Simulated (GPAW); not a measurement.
# Collinear magnetic orders of zigzag Fe chain, bond 2.458 A with GPAW, part 2 of 2

Does zigzag Fe chain, bond 2.458 A prefer parallel or opposed moments, or none?

GPAW 26.7.0; PBE; plane waves with GPAW's PAW setups, scalar-relativistic.

So far, largest spin moment in the augmentation sphere (μB): step 2 (start 1: ferro ++) 3.05; step 3 (run 2 (antiferro +-)) 2.92; step 4 (order 3, typed as antiferro q=(0,0,1/2) +-+-) 2.97.

## (5) Order 4, typed as no spin polarisation

This run holds no moments, which gives a state to set the others against.

nospin.py

```python
import json
import numpy as np
from ase import Atoms
from ase.parallel import paropen, parprint
from gpaw import GPAW

atoms = Atoms(['Fe', 'Fe'],
    cell=[[12.0, 0.0, 0.0],
         [0.0, 12.0, 0.0],
         [0.0, 0.0, 2.9496]],
    scaled_positions=[[0.41806667, 0.5, 0.0],
         [0.58193333, 0.5, 0.5]],
    pbc=True)
atoms.calc = GPAW(mode={'name': 'pw', 'ecut': 550},
    xc='PBE',
    kpts={'size': (1, 1, 10), 'gamma': True},
    occupations={'name': 'fermi-dirac', 'width': 0.05},
    convergence={'density': 1e-05, 'energy': 1e-05},
    maxiter=200,
    txt='nospin.txt')
e = atoms.get_potential_energy(force_consistent=True)
res = {'free_energy': e, 'energy_sigma0': atoms.get_potential_energy(), 'fermi_energy': atoms.calc.get_fermi_level()}
parprint(f'free energy: {e:.6f} eV')
atoms.calc.write('nospin.gpw')
with paropen('results.json', 'w') as f:
    json.dump(res, f)
```

On the command line:

```
> OMP_NUM_THREADS=1 python3 nospin.py > nospin.log
```

Output:

```text
free energy: -9.841872 eV

--- nospin.txt ---
Input parameters:
  mode=PW(ecut=550),
  convergence={'density': 1e-05, 'energy': 1e-05},
  kpts=MonkhorstPack(size=(1, 1, 10), gamma=True),
  maxiter=200,
  occupations=Occupations(name='fermi-dirac', width=0.05),
  xc=XC(name='PBE')

Diagonalizing LCAO Hamiltonian
Converting LCAO to pw mode
        .----------------------------.
       /|                            |
[...]
|------------|---------------|-----------|
|          0 |        -6.766 |     2.000 |
|          1 |        -5.328 |     2.000 |
|          2 |        -4.311 |     2.000 |
|          3 |        -4.175 |     2.000 |
|          4 |        -4.012 |     2.000 |
[...]
|         10 |        -2.920 |     0.003 |
|         11 |        -2.465 |     0.000 |
|         12 |        -1.651 |     0.000 |
|         13 |        -0.838 |     0.000 |

No gap
No difference between direct/indirect transitions


[key lines of the parts left out:]
Free energy:      -9.841872
Converged in 20 steps
dipole moment: (-0.000117, -0.000118, -7.108562)  # |e|*Ang
Fermi level: -3.246
```

Run time: 26 s. Hardware: 1 MPI rank of AMD EPYC 7R43, shared host; peak memory 0.28 GiB.

This step gave:

```yaml
final_state: non-magnetic (no spin polarisation)
```

It lies 1571 meV a seeded atom over the first start.

## (6) An attempt with other settings

A slip in the input shows what the program catches and what it lets pass.

run.py

```python
import json
import numpy as np
from ase import Atoms
from ase.parallel import paropen, parprint
from gpaw import GPAW

atoms = Atoms(['Fe', 'Fe'],
    cell=[[12.0, 0.0, 0.0],
         [0.0, 12.0, 0.0],
         [0.0, 0.0, 2.9496]],
    scaled_positions=[[0.41806667, 0.5, 0.0],
         [0.58193333, 0.5, 0.5]],
    pbc=True,
    magmoms=[2.8, 2.8])
atoms.set_cell(atoms.cell * 0.75, scale_atoms=True)
atoms.calc = GPAW(mode={'name': 'pw', 'ecut': 550},
    xc='PBE',
    kpts={'size': (1, 1, 10), 'gamma': True},
    occupations={'name': 'fermi-dirac', 'width': 0.05},
    convergence={'density': 1e-05, 'energy': 1e-05},
    maxiter=100,
    txt='run.txt')
e = atoms.get_potential_energy(force_consistent=True)
res = {'free_energy': e, 'energy_sigma0': atoms.get_potential_energy(), 'fermi_energy': atoms.calc.get_fermi_level()}
res['moments'] = atoms.get_magnetic_moments().tolist()
res['total'] = atoms.get_magnetic_moment()
parprint('site moments (muB):', np.round(res['moments'], 3))
parprint(f"total moment: {res['total']:.3f} muB")
parprint(f'free energy: {e:.6f} eV')
atoms.calc.write('run.gpw')
with paropen('results.json', 'w') as f:
    json.dump(res, f)
```

On the command line:

```
> OMP_NUM_THREADS=1 python3 run.py > run.log
```

Output:

```text
site moments (muB): [2.128 2.128]
total moment: 5.029 muB
free energy: -10.934590 eV

--- run.txt ---
Input parameters:
  mode=PW(ecut=550),
  convergence={'density': 1e-05, 'energy': 1e-05},
  kpts=MonkhorstPack(size=(1, 1, 10), gamma=True),
  maxiter=100,
  occupations=Occupations(name='fermi-dirac', width=0.05),
  xc=XC(name='PBE')

Diagonalizing LCAO Hamiltonian
Converting LCAO to pw mode
       .---------------------.
      /|                     |
     / |                     |
    /  .---------------------.
   /  /                     /
  /  /           Fe        /
 *  /        Fe           /
 | /                     /
 |/                     /
 *---------------------*

Atoms  # Å, Bohr magnetons
|   | symbol |        x |        y |        z |    initial magnetic moments |
|---|--------|----------|----------|----------|-----------------------------|
| 0 |     Fe | 3.762600 | 4.500000 | 0.000000 | ( 0.0000,  0.0000,  2.8000) |
| 1 |     Fe | 5.237400 | 4.500000 | 1.106100 | ( 0.0000,  0.0000,  2.8000) |

Number of symmetries: 4

BZ-sampling:
  Number of BZ points: 10
  Number of IBZ points: 6

  Monkhorst-Pack size: [1, 1, 10]
  Monkhorst-Pack shift: [0.0, 0.0, 0.05]

Plane wave coefficients: 5269
Cutoff: 550.0 eV

Spin-components: 2 (collinear spins)
Bands:           17
Projectors:      12
Spin-degeneracy: 1
Datatype:        complex128

Parallelization:
  kpt:    1
  domain: 1
  band:   1

Density:
  Valence electrons: 16.0
  Components: 2
  Grid points: [49 49 12]
  Charge: 0.0  # |e|

Potential:
  Grid points: [49 49 12]

[... setups left out ...]
Reference energy: -69238.909200  # eV

convergence criteria:
- Maximum integral of absolute [dens]ity change: 1e-05 electrons / valence electron
- Maximum [total energy] change in last 3 cyles: 1e-05 eV / valence electron
- Maximum integral of absolute [eigenst]ate change: 4e-08 eV^2 / valence electron
maximum number of iterations: 100

SCF iterations
|iter     |      energy | eigst |  dens |  magmom |
|---------|-------------|-------|-------|---------|
|iter:   1|       0s |  -14.169087 | +0.50 |       |  +5.6099|
|iter:   2|       2s |  -13.122823 | -0.68 | -0.58 |  +5.5709|
|iter:   3|       3s |  -11.223867 | +0.21 | -0.63 |  +5.2310|
|iter:   4|       4s |  -10.864241 | -0.38 | -0.78 |  +5.1751|
|iter:   5|       5s |  -10.988773 | -1.07 | -1.06 |  +5.0710|
|iter:   6|       7s |  -10.949786 | -1.77 | -1.07 |  +5.0496|
|iter:   7|       8s |  -10.911168 | -1.74 | -1.16 |  +4.9843|
|iter:   8|       9s |  -10.917880 | -2.69 | -1.66 |  +5.0132|
|iter:   9|      10s |  -10.925541 | -3.02 | -1.88 |  +5.0458|
|iter:  10|      11s |  -10.925992 | -3.75 | -2.24 |  +5.0467|
|iter:  11|      13s |  -10.925987 | -4.48 | -2.54 |  +5.0408|
|iter:  12|      14s |  -10.925995c| -4.84 | -2.75 |  +5.0332|
|iter:  13|      15s |  -10.926005c| -5.61 | -3.26 |  +5.0305|
|iter:  14|      16s |  -10.926010c| -6.33 | -3.67 |  +5.0289|
|iter:  15|      17s |  -10.926011c| -7.34 | -4.27 |  +5.0290|
|iter:  16|      18s |  -10.926012c| -7.65c| -4.66 |  +5.0288|
|iter:  17|      19s |  -10.926012c| -8.07c| -5.17c|  +5.0288|

Converged in 17 steps
Energy contributions relative to reference atoms: (reference = -69238.909200)

Energy contributions:
  Kinetic:          77.115436
  Coulomb:         -62.791435
  Zero:              0.138432
  External:          0.000000
  Xc:              -25.379867
  Entropy:          -0.017156
  Spinorbit:         0.000000
  ----------------------------
  Free energy:     -10.934590
  Extrapolated:    -10.926012

dipole moment: (-0.000088, -0.000089, -5.341146)  # |e|*Ang

Total magnetic moment: (0.000000, 0.000000, 5.028822)

Local magnetic moments
|        x |        y |        z |
|----------|----------|----------|
| 0.000000 | 0.000000 | 2.127791 |  # Fe   0
| 0.000000 | 0.000000 | 2.127794 |  # Fe   1

Fermi level: -2.197
Eigenvalues  # (at kpt = [0.000, 0.000, 0.000])
| band index |      eig [eV] | occ [0-1] |      eig [eV] | occ [0-1] |
|------------|---------------|-----------|---------------|-----------|
|          0 |        -9.248 |     1.000 |        -7.661 |     1.000 |
|          1 |        -7.938 |     1.000 |        -6.851 |     1.000 |
|          2 |        -6.637 |     1.000 |        -4.881 |     1.000 |
|          3 |        -5.901 |     1.000 |        -4.208 |     1.000 |
|          4 |        -5.784 |     1.000 |        -4.094 |     1.000 |
|          5 |        -3.909 |     1.000 |        -1.799 |     0.000 |
|          6 |        -3.685 |     1.000 |        -1.735 |     0.000 |
|          7 |        -3.639 |     1.000 |        -1.504 |     0.000 |
[...]
|         12 |        -0.474 |     0.000 |         0.940 |     0.000 |
|         13 |         0.145 |     0.000 |         1.459 |     0.000 |
|         14 |         1.636 |     0.000 |         1.955 |     0.000 |
|         15 |         2.222 |     0.000 |         3.201 |     0.000 |
|         16 |         3.283 |     0.000 |         3.637 |     0.000 |

No gap
No difference between direct/indirect transitions
```

Run time: 22 s. Hardware: 1 MPI rank; peak memory 0.22 GiB.

Convergence was reached, yet the input spoils the result.

The fault in the input: a cell far too small.

The largest moment is 2.13 μB against 3.05 μB in the first run, and the free energy lies +2.05 eV from it.

The atoms are pressed together until their spheres overlap.

## (7) Ranking

These are free energies at a smearing of 0.05 eV, so its entropy term is in the differences. They are divided by the number of seeded atoms, so that cells of unlike size compare. Wavevectors q in the names are fractions of the reciprocal vectors of the first run's cell.

Orders:

```csv
start,final state,typed order kept,energy over the lowest (meV a seeded atom),largest site moment (μB),net moment (μB a primitive cell),mesh matched,CPU time (s)
ferro ++,ferromagnetic,yes,0,3.055,6.8,yes,94.43
antiferro +-,antiferromagnetic,yes,475.8,2.917,0,yes,46.95
"antiferro q=(0,0,1/2) +-+-",antiferromagnetic,yes,294.6,2.969,0,yes,141.7
no spin polarisation,non-magnetic,-,1571,0,0,yes,25.46
```

## (8) Outcome

| Property | Result |
| --- | --- |
| lowest state found | ferromagnetic (typed ferro ++) |
| largest site moment | 3.05 μB |
| next state | antiferromagnetic, 295 meV a seeded atom higher |
| energy gained by spin polarisation | 1571 meV a seeded atom |

In words: The lowest state found is ferromagnetic, reached from the start ferro ++, with moments up to 3.05 μB. The next state costs 295 meV a seeded atom. Only 4 starts are shown; other collinear patterns, canted and longer-period orders are not.

[Logs and program files are shortened in this print: banners, set-up blocks, solver, clock and traceback lines can be left out without a mark of their own.]

[Logs are printed without paths, hosts, clocks, repeated set-up lines and the standing remarks that a program may print on its own settings, such as how far it seeks lower states.]

[Hosts, paths, dates, database ids (printed as entryN), source tags and the programs' standing remarks are cut or masked in the printed files.]

[Where a cell is said to come from a database of computed structures, the database is the Materials Project.]
